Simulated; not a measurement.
# The 1T-HfS2 monolayer between two gates

How does the 1T-HfS2 monolayer take up charge from its gate?

Main program and level: unnamed code; plane-wave DFT, PBE-D3(BJ), built-in PAW, in the first sound run; inputs show where later runs differ.

## 1. Starting point

The cell holds 3 atoms: 2 S and 1 Hf. Cell: a = 3.640 Å, b = 3.640 Å, c = 37.412 Å, α = 90.0°, β = 90.0°, γ = 120.0°. Vacuum lies along c.

Structure file:

```cif
data_structure
_symmetry_space_group_name_H-M 'P 1'
_symmetry_Int_Tables_number 1
_cell_length_a 3.6400
_cell_length_b 3.6400
_cell_length_c 37.4122
_cell_angle_alpha 90.000
_cell_angle_beta 90.000
_cell_angle_gamma 120.000
_cell_volume 429.29
loop_
_atom_site_label
_atom_site_type_symbol
_atom_site_fract_x
_atom_site_fract_y
_atom_site_fract_z
_atom_site_occupancy
S1 S 0.66667 0.33333 0.45707 1
Hf2 Hf 0.00000 0.00000 0.50000 1
S3 S 0.33333 0.66667 0.54293 1
```

## 2. Relaxing the slab

The starting cell is a guess, so the in-plane lattice and the atoms are relaxed first, with the slab cut off from its images along the normal.

input.yaml reads:

```yaml
crystal:
  lattice:
    - [3.64, 0.0, 0.0]
    - [-1.82, 3.1523324698, 0.0]
    - [0.0, 0.0, 37.4121591923]
  atoms:
    - { symbol: S, position: [0.6666666667, 0.3333333333, 0.4570706521] }
    - { symbol: Hf, position: [0.0, 0.0, 0.5] }
    - { symbol: S, position: [0.3333333333, 0.6666666667, 0.5429293479] }
  periodic: [true, true, false]
kpoints:
  mp_grid: { grid: [12, 12, 1] }
hamiltonian:
  xc: pbe
  dispersion: d3bj
scf:
  occupations: { method: fermi_dirac, width: 0.05 }
  convergence: { dr2_threshold: 1.0e-09 }
relax:
  f_tol: 0.004
  max_steps: 90
  cell: {}
output:
  write_potential: true
  write_density: true
  volumetric_format: npy
```

The run is started by

```bash
dft run input.yaml --threads 4 --pin off --max-ram 8192MiB --backend cpu --events-out ev --progress --plain --runs-dir out
```

Numbers of over 12 decimals in the logs are rounded to 6 here.

The log of the run:

```text
Warning: relax.cell: scf.convergence.dr2_threshold = 1e-9 eV is looser than the 1.71859545474e-10 eV advised for a relaxation that steers and ends on the stress (1e-10 eV for each atom of the cell: 3, times the square of relax.cell.stress_2d_tol = 0.05 N/m over 13.2 Å (the atoms' height at the walk's start and 5 Å past either face), 3.784e-2 GPa, over a crystal's default 0.05). What an SCF threshold leaves in a stress goes as its square root, and in the free energy as the threshold itself, and one threshold admits the most on a small cell: [figures from the program's tests cut] Set scf.convergence.dr2_threshold to 1.71859545474e-10 eV or tighter. [rest of the remark cut]
Engine: dft, x86_64-unknown-linux-gnu
Pseudopotentials: kind: paw
Pseudopotential: S, paw, valence charge 6, recommended cutoff 420 eV (normal), S.paw
Pseudopotential: Hf, paw, valence charge 26, recommended cutoff 420 eV (normal), Hf.paw
Functional definition: PBE
  parameter kappa = 0.804
  parameter beta = 0.066725
  exchange = pbe_x(kappa = kappa, mu = beta*pi^2/3)
  correlation = pbe_c(beta = beta)
Crystal: 3 atoms, lattice volume = 429.285 Å³
Basis set: ecut = 420 eV, 8285 PW (Γ), exchange–correlation on 50×50×512 points (8 copies of the dense FFT grid, shifted against one another)
Bands: 23, of which v1, the nominal top of the filled ones, is band 19 counted from 1 (18 counted from 0)
Symmetry: 12 space group operations
Space group: P-3m1 (ITA 164), of the structure as read, at distance tolerance 7.5e-5 Å
k-points: 19 of 144
Non-local potential: S, projectors of the file, l = 0: 2, l = 1: 2, l = 2: 2
Non-local potential: Hf, projectors of the file, l = 0: 3, l = 1: 2, l = 2: 2, l = 3: 3
PAW form: soft (Blöchl's): semilocal exchange-correlation on the pseudo side does not see the compensation charge
PAW one-centre angular grid: S, 110 points (default); XC on 64 Gauss nodes
PAW one-centre angular grid: Hf, 590 points (default); XC on 64 Gauss nodes
Initial density: superposition of atomic densities (neutral atoms: chi_scale 0, normalization atom), corrected by the library's trained network
Initial wavefunctions: pseudopotential atomic-orbital guess
Functional: x = pbe(κ = 0.804, μ = 0.219515), c = pbe(β = 0.066725)
SCF iter   1: F=—  HF=-17530.590212 eV  |F-HF|=—  |Δ(HF+E_count)|=         —  Δρ=6.09e-4  dr2=3.20e-3  ethr=1.77e-3  ⟨swp⟩=12.8  Hψ=3061  notcnv=0
preconditioner: auto → Resta (q_TF=auto, 1.821 Å⁻¹)  ε∞=1.7  [insulator: Δε(μ)=0.826 eV  Ē_g=11.504 eV  σ=0.050 eV  W_gap=1.00  n_scr=20 (ndim 8)  ℏωp=9.8 eV  f_vac=0.816  D(μ)=0.00/eV (n_scr^D=0)  ε∞_Penn≈1.7  vacuum switching on, ρ_ref=9.6e-3 e/Å³]
SCF iter   2: F=—  HF=-17530.592026 eV  |F-HF|=—  |Δ(HF+E_count)|=   1.81e-3  Δρ=4.07e-4  dr2=9.61e-4  ethr=8.43e-6  ⟨swp⟩=3.6  Hψ=1393  notcnv=0
SCF iter   3: F=—  HF=-17530.592333 eV  |F-HF|=—  |Δ(HF+E_count)|=   3.08e-4  Δρ=2.01e-4  dr2=3.98e-4  ethr=2.53e-6  ⟨swp⟩=3.5  Hψ=835  notcnv=0
SCF iter   4: F=—  HF=-17530.592558 eV  |F-HF|=—  |Δ(HF+E_count)|=   2.25e-4  Δρ=6.67e-5  dr2=1.58e-5  ethr=1.05e-6  ⟨swp⟩=2.8  Hψ=705  notcnv=0
SCF iter   5: F=—  HF=-17530.592752 eV  |F-HF|=—  |Δ(HF+E_count)|=   1.94e-4  Δρ=1.44e-5  dr2=8.38e-7  ethr=4.17e-8  ⟨swp⟩=3.5  Hψ=1037  notcnv=0
SCF iter   6: F=—  HF=-17530.592846 eV  |F-HF|=—  |Δ(HF+E_count)|=   9.43e-5  Δρ=3.78e-6  dr2=5.25e-8  ethr=2.20e-9  ⟨swp⟩=3.1  Hψ=901  notcnv=0
SCF iter   7: F=—  HF=-17530.592846 eV  |F-HF|=—  |Δ(HF+E_count)|=   1.27e-7  Δρ=8.85e-7  dr2=2.83e-9  ethr=1.38e-10  ⟨swp⟩=3.1  Hψ=1062  notcnv=0
SCF iter   8: F=—  HF=-17530.592846 eV  |F-HF|=—  |Δ(HF+E_count)|=   1.67e-8  Δρ=5.47e-7  dr2=1.02e-9  ethr=2.63e-12  ⟨swp⟩=11.9  Hψ=3881  notcnv=0
SCF iter   9: F=-17530.592846 eV  HF=-17530.592846 eV  |F-HF|=2.44e-10  |Δ(HF+E_count)|=   6.22e-9  Δρ=9.65e-8  dr2=3.30e-11  ethr=2.63e-12  ⟨swp⟩=9.7  Hψ=2917  notcnv=0
SCF 1 converged in 9 iterations: F = -17530.592846 eV  dr2 = 3.30e-11
  greatest PAW one-centre occupation: 0.999 electrons in one spin orbital (limit 2), on the Hf atom at site 1 (counted from 0), in its partial waves of l = 0
relax step   1: F+E_penalty+E_count = -17530.59284614 eV  Δ(F+E_penalty+E_count) = +0.000e0 eV  max|allowed force component| = 1.748e0 eV/Å  Δτ_max = 0.0000 Å  P = -3.972 N/m  Ω = 429.285 Å³  fix = [c, alpha, beta]  reactions: c +0.000 N/m  (9 SCF iters, accepted)
Crystal: 3 atoms, lattice volume = 426.269 Å³
Basis set: ecut = 420 eV, 8201 PW (Γ), exchange–correlation on 50×50×512 points (8 copies of the dense FFT grid, shifted against one another)
Initial density: handed on by an earlier stage of this run
Initial wavefunctions: those handed on with the density
iter 1 solved again at ethr=7.19e-4 eV; its pass at ethr=3.10e-3 eV (dr2=2.73e-1 eV) is discarded
SCF iter   1: F=—  HF=-17530.940032 eV  |F-HF|=—  |Δ(HF+E_count)|=         —  Δρ=4.58e-3  dr2=3.33e-1  ethr=7.19e-4  ⟨swp⟩=2.0  Hψ=3781  notcnv=0
eigensolver tolerance schedule calibrated: the retry pair's looser diagonalisation under-reported the residual by θ = 0.18 (0.29/decade); ethr = c·dr2/N_el runs at the constant in force after the calibration composes with the one it found (an armed cap, an earlier calibration), c = 1.2e-2
preconditioner: auto → Resta (q_TF=auto, 1.824 Å⁻¹)  ε∞=1.7  [insulator: Δε(μ)=1.233 eV  Ē_g=11.744 eV  σ=0.050 eV  W_gap=1.00  n_scr=20 (ndim 8)  ℏωp=9.9 eV  f_vac=0.827  D(μ)=0.00/eV (n_scr^D=0)  ε∞_Penn≈1.7  vacuum switching on, ρ_ref=1.0e-2 e/Å³]
SCF iter   2: F=—  HF=-17530.883735 eV  |F-HF|=—  |Δ(HF+E_count)|=   5.63e-2  Δρ=2.63e-3  dr2=8.11e-2  ethr=1.08e-4  ⟨swp⟩=5.3  Hψ=1434  notcnv=0
SCF iter   3: F=—  HF=-17530.865198 eV  |F-HF|=—  |Δ(HF+E_count)|=   1.85e-2  Δρ=9.43e-4  dr2=3.85e-3  ethr=2.62e-5  ⟨swp⟩=3.6  Hψ=1157  notcnv=0
SCF iter   4: F=—  HF=-17530.864415 eV  |F-HF|=—  |Δ(HF+E_count)|=   7.83e-4  Δρ=2.93e-4  dr2=2.99e-4  ethr=1.25e-6  ⟨swp⟩=3.9  Hψ=1184  notcnv=0
SCF iter   5: F=—  HF=-17530.864362 eV  |F-HF|=—  |Δ(HF+E_count)|=   5.30e-5  Δρ=9.58e-5  dr2=2.88e-5  ethr=9.66e-8  ⟨swp⟩=3.3  Hψ=1034  notcnv=0
SCF iter   6: F=—  HF=-17530.864443 eV  |F-HF|=—  |Δ(HF+E_count)|=   8.08e-5  Δρ=2.31e-5  dr2=1.80e-6  ethr=9.31e-9  ⟨swp⟩=3.3  Hψ=1073  notcnv=0
SCF iter   7: F=—  HF=-17530.864443 eV  |F-HF|=—  |Δ(HF+E_count)|=   7.77e-7  Δρ=3.06e-6  dr2=2.92e-8  ethr=5.82e-10  ⟨swp⟩=3.3  Hψ=1029  notcnv=0
SCF iter   8: F=—  HF=-17530.864443 eV  |F-HF|=—  |Δ(HF+E_count)|=   4.07e-8  Δρ=7.89e-7  dr2=2.45e-9  ethr=9.44e-12  ⟨swp⟩=3.5  Hψ=1173  notcnv=0
SCF iter   9: F=-17530.864443 eV  HF=-17530.864443 eV  |F-HF|=2.40e-10  |Δ(HF+E_count)|=   1.22e-9  Δρ=8.95e-8  dr2=2.34e-11  ethr=1.00e-12  ⟨swp⟩=11.6  Hψ=3625  notcnv=0
SCF 2 converged in 9 iterations: F = -17530.864443 eV  dr2 = 2.34e-11
relax step   2: F+E_penalty+E_count = -17530.86444347 eV  Δ(F+E_penalty+E_count) = -2.716e-1 eV  max|allowed force component| = 4.929e-1 eV/Å  Δτ_max = 0.1950 Å  P = +0.926 N/m  Ω = 426.269 Å³  energy of the carried Pulay correction = +5.897e-5 eV  fix = [c, alpha, beta]  reactions: c +0.000 N/m  (9 SCF iters, accepted)
Crystal: 3 atoms, lattice volume = 426.021 Å³
Basis set: ecut = 420 eV, 8189 PW (Γ), exchange–correlation on 50×50×512 points (8 copies of the dense FFT grid, shifted against one another)
iter 1 solved again at ethr=4.51e-5 eV; its pass at ethr=3.10e-3 eV (dr2=1.71e-2 eV) is discarded
SCF iter   1: F=—  HF=-17530.887860 eV  |F-HF|=—  |Δ(HF+E_count)|=         —  Δρ=1.05e-3  dr2=1.74e-2  ethr=4.51e-5  ⟨swp⟩=2.7  Hψ=3078  notcnv=0
preconditioner: auto → Resta (q_TF=auto, 1.824 Å⁻¹)  ε∞=1.7  [insulator: Δε(μ)=1.263 eV  Ē_g=11.694 eV  σ=0.050 eV  W_gap=1.00  n_scr=20 (ndim 8)  ℏωp=9.9 eV  f_vac=0.822  D(μ)=0.00/eV (n_scr^D=0)  ε∞_Penn≈1.7  vacuum switching on, ρ_ref=9.9e-3 e/Å³]
SCF iter   2: F=—  HF=-17530.885147 eV  |F-HF|=—  |Δ(HF+E_count)|=   2.71e-3  Δρ=6.38e-4  dr2=5.26e-3  ethr=4.51e-5  ⟨swp⟩=3.0  Hψ=797  notcnv=0
SCF iter   3: F=—  HF=-17530.883995 eV  |F-HF|=—  |Δ(HF+E_count)|=   1.15e-3  Δρ=2.27e-4  dr2=2.40e-4  ethr=1.38e-5  ⟨swp⟩=3.1  Hψ=831  notcnv=0
SCF iter   4: F=—  HF=-17530.883942 eV  |F-HF|=—  |Δ(HF+E_count)|=   5.30e-5  Δρ=7.22e-5  dr2=2.05e-5  ethr=6.32e-7  ⟨swp⟩=3.2  Hψ=982  notcnv=0
SCF iter   5: F=—  HF=-17530.884032 eV  |F-HF|=—  |Δ(HF+E_count)|=   9.00e-5  Δρ=2.67e-5  dr2=2.04e-6  ethr=5.41e-8  ⟨swp⟩=2.9  Hψ=1006  notcnv=0
SCF iter   6: F=—  HF=-17530.884130 eV  |F-HF|=—  |Δ(HF+E_count)|=   9.77e-5  Δρ=4.86e-6  dr2=8.25e-8  ethr=5.38e-9  ⟨swp⟩=3.4  Hψ=1081  notcnv=0
SCF iter   7: F=—  HF=-17530.884130 eV  |F-HF|=—  |Δ(HF+E_count)|=   2.36e-8  Δρ=1.05e-6  dr2=4.52e-9  ethr=2.17e-10  ⟨swp⟩=3.0  Hψ=949  notcnv=0
SCF iter   8: F=-17530.884130 eV  HF=-17530.884130 eV  |F-HF|=6.04e-10  |Δ(HF+E_count)|=   3.67e-9  Δρ=3.34e-7  dr2=5.11e-10  ethr=2.63e-12  ⟨swp⟩=12.7  Hψ=3866  notcnv=0
SCF 3 converged in 8 iterations: F = -17530.884130 eV  dr2 = 5.11e-10
relax step   3: F+E_penalty+E_count = -17530.88412969 eV  Δ(F+E_penalty+E_count) = -1.969e-2 eV  max|allowed force component| = 4.315e-2 eV/Å  Δτ_max = 0.0444 Å  P = -0.324 N/m  Ω = 426.021 Å³  energy of the carried Pulay correction = +6.384e-5 eV  fix = [c, alpha, beta]  reactions: c -0.000 N/m  (8 SCF iters, accepted)
[...]
relax step   4: F+E_penalty+E_count = -17530.88464468 eV  Δ(F+E_penalty+E_count) = -5.150e-4 eV  max|allowed force component| = 2.376e-3 eV/Å  Δτ_max = 0.0008 Å  P = -0.080 N/m  Ω = 424.687 Å³  energy of the carried Pulay correction = +9.006e-5 eV  fix = [c, alpha, beta]  reactions: c -0.000 N/m  (7 SCF iters, accepted)
[...]
relax step   5: F+E_penalty+E_count = -17530.88469779 eV  Δ(F+E_penalty+E_count) = -5.312e-5 eV  max|allowed force component| = 9.848e-4 eV/Å  Δτ_max = 0.0009 Å  P = -0.000 N/m  Ω = 424.058 Å³  energy of the carried Pulay correction = +1.025e-4 eV  fix = [c, alpha, beta]  reactions: c -0.000 N/m  (6 SCF iters, accepted)
Initial wavefunctions: pseudopotential atomic-orbital guess (no wavefunctions were taken with the density)
iter 1 solved again at ethr=5.10e-8 eV; its pass at ethr=3.10e-3 eV (dr2=1.94e-5 eV) is discarded
SCF iter   1: F=—  HF=-17530.884401 eV  |F-HF|=—  |Δ(HF+E_count)|=         —  Δρ=4.38e-6  dr2=1.39e-8  ethr=5.10e-8  ⟨swp⟩=6.7  Hψ=5639  notcnv=0
SCF iter   2: F=—  HF=-17530.884587 eV  |F-HF|=—  |Δ(HF+E_count)|=   1.86e-4  Δρ=2.86e-6  dr2=1.44e-8  ethr=3.65e-11  ⟨swp⟩=5.1  Hψ=1592  notcnv=0
SCF iter   3: F=—  HF=-17530.884587 eV  |F-HF|=—  |Δ(HF+E_count)|=   1.75e-9  Δρ=1.43e-6  dr2=2.18e-9  ethr=3.65e-11  ⟨swp⟩=2.2  Hψ=791  notcnv=0
SCF iter   4: F=—  HF=-17530.884587 eV  |F-HF|=—  |Δ(HF+E_count)|=   3.38e-9  Δρ=5.46e-7  dr2=1.71e-9  ethr=2.63e-12  ⟨swp⟩=18.3  Hψ=4265  notcnv=0
SCF iter   5: F=-17530.884587 eV  HF=-17530.884587 eV  |F-HF|=1.09e-11  |Δ(HF+E_count)|=  6.91e-11  Δρ=1.70e-7  dr2=2.57e-11  ethr=2.63e-12  ⟨swp⟩=7.7  Hψ=3040  notcnv=0
SCF 6 converged in 5 iterations: F = -17530.884587 eV  dr2 = 2.57e-11
relax step   6: F+E_penalty+E_count = -17530.88458685 eV  Δ(F+E_penalty+E_count) = +1.109e-4 eV  max|allowed force component| = 1.041e-3 eV/Å  Δτ_max = 0.0000 Å  P = +0.001 N/m  Ω = 424.058 Å³  fix = [c, alpha, beta]  reactions: c +0.000 N/m  stress off target by 1.25e-3 N/m on what of the cell is left free  SCF on the basis re-selected at this cell (its energy is not comparable with the rows above)  (5 SCF iters)
basis re-selected at this cell: Δ(F+E_penalty+E_count) = +1.109e-4 eV, ΔP = +0.001 N/m vs the last step (what re-selecting the basis moved, of the pressure what is left beyond the Pulay correction that the steps carried, after the strain that the cell walked since its last selection, with what the two solves' SCF thresholds leave and, on support functions, any second-order correction that the steps lacked; it is no m [...]
WARN: The output density's exchange-correlation potential varies sharply where the density is thin. Do not read a vacuum level from v_tot or v_xc, or from such a field of the output density. On a cell that repeats whose density bears no net charge and no dipole along the vacuum's axis use v_es (v_loc + v_h of the components); under efield.dipole_correction with no amplitude use v_es + v_field, which holds any externa [...]
SCF converged after 5 iterations
Free energy (F): -17530.884587 eV
Harris-Foulkes:  -17530.884587 eV  (|F-HF|=1.09e-11)
Internal energy: -17530.884586 eV  (E = F + TS)
E sigma→0 (E₀):  -17530.884587 eV
Entropy (-TS):   -0.000000 eV (-0.000 meV/atom)
Fermi energy:    -5.755709 eV
--- Per-component energies (eV) ---
  E_band       = -789.522889
  E_kinetic    = 634.100720
  E_local      = -101475.995935  (includes V_loc(G=0)·N_el)
  E_nonlocal   = -1186.862196
  E_hartree    = 50132.320115
  E_xc         = -493.947966
  E_vxc        = -440.554859  (∫ρ·V_xc dr)
  E_paw        = -8127.416218  (= ΣΔE_a)
  E_vpaw       = 1415.148939  (= ΣTr[D̂ρ^β])
  E_aug_tail   = 0.000002  (compensation charges beyond the density's cutoff)
  E_ewald      = 42987.602182
  E_disp       = -0.685292  (pairwise vdW)
  E_smearing   = -0.000000  (= −TS)
  E_closure    = 0.000000  (closes the sum)
  Σ components = -17530.884587   (vs F -17530.884587, Δ=0.00e0)
--- Forces (eV/Å), atoms counted from 1 ---
  atom   1  S      0.00000000     0.00000000    -0.00104107
  atom   2  Hf    -0.00000000     0.00000000     0.00000000
  atom   3  S      0.00000000    -0.00000000     0.00104107
  max |Σ_I F_I| component: 9.25e-18 eV/Å
--- 2D stress c σ (N/m, compression-positive) ---
        0.001252      -0.000000      -0.000000
        0.000000       0.001252      -0.000000
       -0.000000      -0.000000       0.000000
  P = ½ c Tr σ = 0.0013 N/m
--- Band table (eV; the first three rows and the last of 19) ---
  k-point 0: bands = [... 15 lower, -8.9555, -7.2646, -6.3363, -6.3363, -4.2792, -4.2792, -3.5751, -1.0284]
  k-point 1: bands = [... 15 lower, -8.9131, -7.0920, -6.8523, -6.5393, -4.2556, -4.0247, -3.4172, -1.1009]
  k-point 2: bands = [... 15 lower, -8.8102, -7.8613, -6.9239, -6.8613, -4.4230, -3.5027, -3.0509, -1.4551]
  k-point 18: bands = [... 15 lower, -9.8013, -8.2388, -8.2388, -8.1573, -3.5145, -2.7231, -2.7231, -0.3979]
  the weakly bound empty levels are not read free of the cell's end (no_gap_told)
--- Relaxed structure (5 steps of the walk, 5 accepted, 1 SCFs on fresh bases) ---
  F+E_penalty+E_count = -17530.88458685 eV   max|allowed force component| = 1.041e-3 eV/Å   (the final SCF, on the basis selected at the relaxed cell)
  cell:  # Å, volume = 424.0584 Å³
    - [3.617772, 0.0, 0]
    - [-1.808886, 3.133082, 0]
    - [0, 0, 37.4121591923]
  atoms:
    - { symbol: S, position: [0.666667, 0.333333, 0.461094] }
    - { symbol: Hf, position: [0, 0, 0.5] }
    - { symbol: S, position: [0.333333, 0.666667, 0.538906] }
```

Elapsed: 80 s, on 4 threads of Intel Xeon at 2.50GHz (Skylake/Cascade Lake), shared host; peak memory 0.81 GiB.

Step by step:

```tsv
step	energy less that of the first step (eV)	largest force component (eV/Å)	volume (Å³)
1	0.0000	1.7485	429.29
2	-0.2716	0.4929	426.27
3	-0.2913	0.0432	426.02
4	-0.2918	0.0024	424.69
5	-0.2919	0.0010	424.06
6*	-0.2917	0.0010	424.06
```

Relaxation steps marked * repeat the geometry before them on a plane-wave basis chosen anew for their cell, so energy and pressure can jump there.

The run keeps the 12 symmetry operations that it works with, so distortions that break them were not tested.

```tsv
cell as run	before	after	change
a (Å)	3.640	3.618	-0.6 %
b (Å)	3.640	3.618	-0.6 %
```

The atoms that moved most (Å, along periodic axes as changes of fractional coordinates times the final cell, across vacuum about the mean position):

```tsv
atom	dx	dy	dz	length
S1	0.000	0.000	0.151	0.151
S3	0.000	0.000	-0.151	0.151
```

The relaxed structure:

```xyz
3
Lattice="3.6178 0.0000 0.0000 -1.8089 3.1331 0.0000 0.0000 0.0000 37.4122" Properties=species:S:1:pos:R:3
S     1.8089    1.0444   17.2505
Hf    0.0000    0.0000   18.7061
S     0.0000    2.0887   20.1616
```

The lattice constant a goes from 3.640 to 3.618 Å.

(Continued in part 2 of 3.)

[Logs are printed without paths, hosts, clocks, repeated set-up lines and the standing remarks that a program may print on its own settings, such as how far it seeks lower states.]

[Hosts, paths, dates, database ids (printed as entryN), source tags and the programs' standing remarks are cut or masked in the printed files.]

[Maps of the electrostatic potential energy from the program leave out the sawtooth potential of an applied field or a dipole correction, so their vacuum need not be flat; planar profiles and work functions include it.]
